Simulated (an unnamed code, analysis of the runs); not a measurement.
# A homologous series of junctions, from chain of 1 furan ring with thiolate ends, between Au (111) faces with adatoms, part 3 of 3

Wanted: G and thermopower along the series, and a fit against length.

unnamed code; DFT PBE, plane waves, PAW; relaxation of a junction, electrodes held but for their tips (the session's first sound run).

So far, conductance of the junction (G₀): step 3 (transmission between the leads, 83 atoms, molecule …) 0.858; step 6 (90 atoms, molecule oligofuran 2, thiolate ends, units 2) 0.698; step 9 (97 atoms, molecule oligofuran 3, thiolate ends, units 3) 0.686.

### Step 10. The series together (continued)

The runs together. Transmission against energy, zero at the Fermi level:

```
energy (eV)  oligofuran 1, thiolate ends, 1  oligofuran 2, thiolate ends, 2  oligofuran 3, thiolate ends, 3
     -0.700                          0.0817                          0.0342                           0.382
     -0.630                          0.0922                          0.0317                           0.197
     -0.560                           0.110                          0.0315                           0.136
     -0.490                           0.143                          0.0338                           0.116
     -0.420                           0.207                          0.0406                           0.122
     -0.350                           0.282                          0.0529                           0.155
     -0.315                           0.324                          0.0615                           0.178
     -0.245                           0.428                          0.0903                            0.22
     -0.175                           0.615                           0.159                           0.333
     -0.105                           0.845                           0.373                           0.657
     -0.035                           0.942                           0.895                           0.943
      0.000                           0.894                           0.854                           0.738
      0.035                           0.804                           0.545                            0.49
      0.105                           0.595                           0.191                           0.191
      0.175                           0.406                          0.0864                          0.0916
      0.245                           0.338                          0.0583                          0.0681
      0.315                           0.456                          0.0449                          0.0960
      0.350                           0.442                          0.0336                          0.0628
      0.420                           0.161                          0.0200                          0.0178
      0.490                          0.0891                          0.0140                          0.0106
      0.560                          0.0663                          0.0107                         0.00780
      0.630                          0.0536                         0.00879                         0.00625
      0.700                          0.0451                         0.00751                         0.00526
```

### Step 11. Landauer integrals, 97 atoms

This step: Landauer integrals over the computed T(E), interpolated linearly between its energies (analysis of the runs above).

T(E) held rigid; rough near sharp steps of T(E). Conductance at 300 K against shift of the leads' level:

```
shift of the leads' level (eV)  conductance at 300 K (G₀)
                        -0.350                      0.158
                        -0.300                      0.189
                        -0.250                      0.233
                        -0.200                      0.313
                        -0.150                      0.462
                        -0.100                      0.667
                        -0.050                      0.788
                         0.000                      0.679
                         0.050                      0.445
                         0.100                      0.251
                         0.150                      0.141
                         0.200                     0.0909
                         0.250                     0.0780
                         0.300                     0.0773
                         0.350                     0.0592
```

The thermopower is 38.5 μV/K. The Lorenz ratio is 0.71, where the Wiedemann-Franz law gives 1. These values rest on a semilocal level alignment and on the mesh across the current. Moving the level by up to 0.1 eV either way gives -37 to 87 μV/K.

### Step 12. The trend

This step: exponential fit of the conductance against length (analysis of the runs above).

A straight line through the logarithm tests for exponential decay.

The conductance at 300 K, interpolated from T(E) by repeat units:

```
repeat units (unit)  conductance at 300 K, interpolated from T(E) (G₀)
              1.000                                              0.856
              2.000                                              0.685
              3.000                                              0.679
```

Least-squares line through the logarithm of the conductance at 300 K, interpolated from T(E) (ln values against repeat units). The fit:

```
  slope  intercept  r.m.s. residual  points
-0.1154   -0.07595          0.05061       3
```

By hand, from the ends of the series: β = ln(0.856 / 0.679) / (3 − 1) = 0.12 a unit.

### Step 13. Fit against distance

The same fit against the distance of the apex atoms as built gives a decay per Å, which compares across series.

Conductance at 300 K, interpolated from T(E) against distance of the apex atoms as built:

```
distance of the apex atoms as built (Å)  conductance at 300 K, interpolated from T(E) (G₀)
                                   7.34                                              0.856
                                   9.62                                              0.685
                                  14.92                                              0.679
```

Least-squares line through the logarithm of the conductance at 300 K, interpolated from T(E) (ln values against distance of the apex atoms as built). The fit:

```
   slope  intercept  r.m.s. residual  points
-0.02538   -0.03716          0.07047       3
```

The line has a slope of -0.0254 per Å in ln G, and the 3 points scatter about it by 0.070.

### Step 14. The trend of the thermopower

This step: linear fit of the thermopower against length (analysis of the runs above).

In tunnelling off resonance the thermopower changes about linearly with length; a straight line tests that.

Thermopower at 300 K against repeat units:

```
repeat units (unit)  thermopower at 300 K (μV/K)
              1.000                         12.1
              2.000                         22.9
              3.000                         38.5
```

Least-squares line through the thermopower at 300 K (values against repeat units). The fit:

```
slope  intercept  r.m.s. residual  points
13.22      -1.96            1.135       3
```

The line has a slope of 13.2 μV/K a repeat unit, and the 3 points scatter about it by 1.1 μV/K.

### Step 15. Summary of results

```
conductance, chain of 1 furan ring with thiolate ends  : 0.858 G₀
thermopower, chain of 1 furan ring with thiolate ends  : 12.1 μV/K
conductance, chain of 2 furan rings with thiolate ends : 0.698 G₀
thermopower, chain of 2 furan rings with thiolate ends : 22.9 μV/K
conductance, chain of 3 furan rings with thiolate ends : 0.686 G₀
thermopower, chain of 3 furan rings with thiolate ends : 38.5 μV/K
decay constant a repeat unit                           : 0.12
decay constant a length                                : 0.025 per Å
```

In words: The fitted decay constant is 0.12 a repeat unit, or 0.025 per Å. The conductance changes little with length, as where states that span the bridge lie at the Fermi level. In the first junction the transmission at the Fermi level is large, so states of the bridge and its contacts reach the Fermi level; how far they do hangs on a level alignment that a semilocal functional gives only roughly. The mesh of 4 × 4 points across the current is coarse: where the lead's channel count steps, T(E) can show bumps that belong to the mesh. Transport is coherent and elastic here: the atoms are frozen, so scattering by vibrations plays no part. The free region is short: held atoms still bear up to 0.7 eV/Å after a relaxation. Spin-orbit coupling is left out, which matters for the bands of heavy atoms. In 1 run the program finds the step of the lead's Hamiltonian too large, so longer leads may change the transmission. One term of the program's error estimate for a conductance, of a junction or of the perfect wire, reaches 47 % in this session.

Wall times in the study that this comes from, which may hold more runs than are used here (unnamed code, SCF, transmission and DOS, PBE, k-mesh 4×4×1, cutoff 420 eV), all on 1 × NVIDIA GB200 (shared by up to 2 runs) with 16 threads of Arm Neoverse V2, shared host:

| formula | atoms | wall time |
| --- | --- | --- |
| H2Au74C4S2O | 83 | 2.7 min |
| H2Au37C4SO | 90 | 3.9 min |
| H6Au74C12S2O3 | 97 | 8.1 min |

[Logs are printed without paths, hosts, clocks, repeated set-up lines and the standing remarks that a program may print on its own settings, such as how far it seeks lower states.]

[Hosts, paths, dates, database ids (printed as entryN), source tags and the programs' standing remarks are cut or masked in the printed files.]
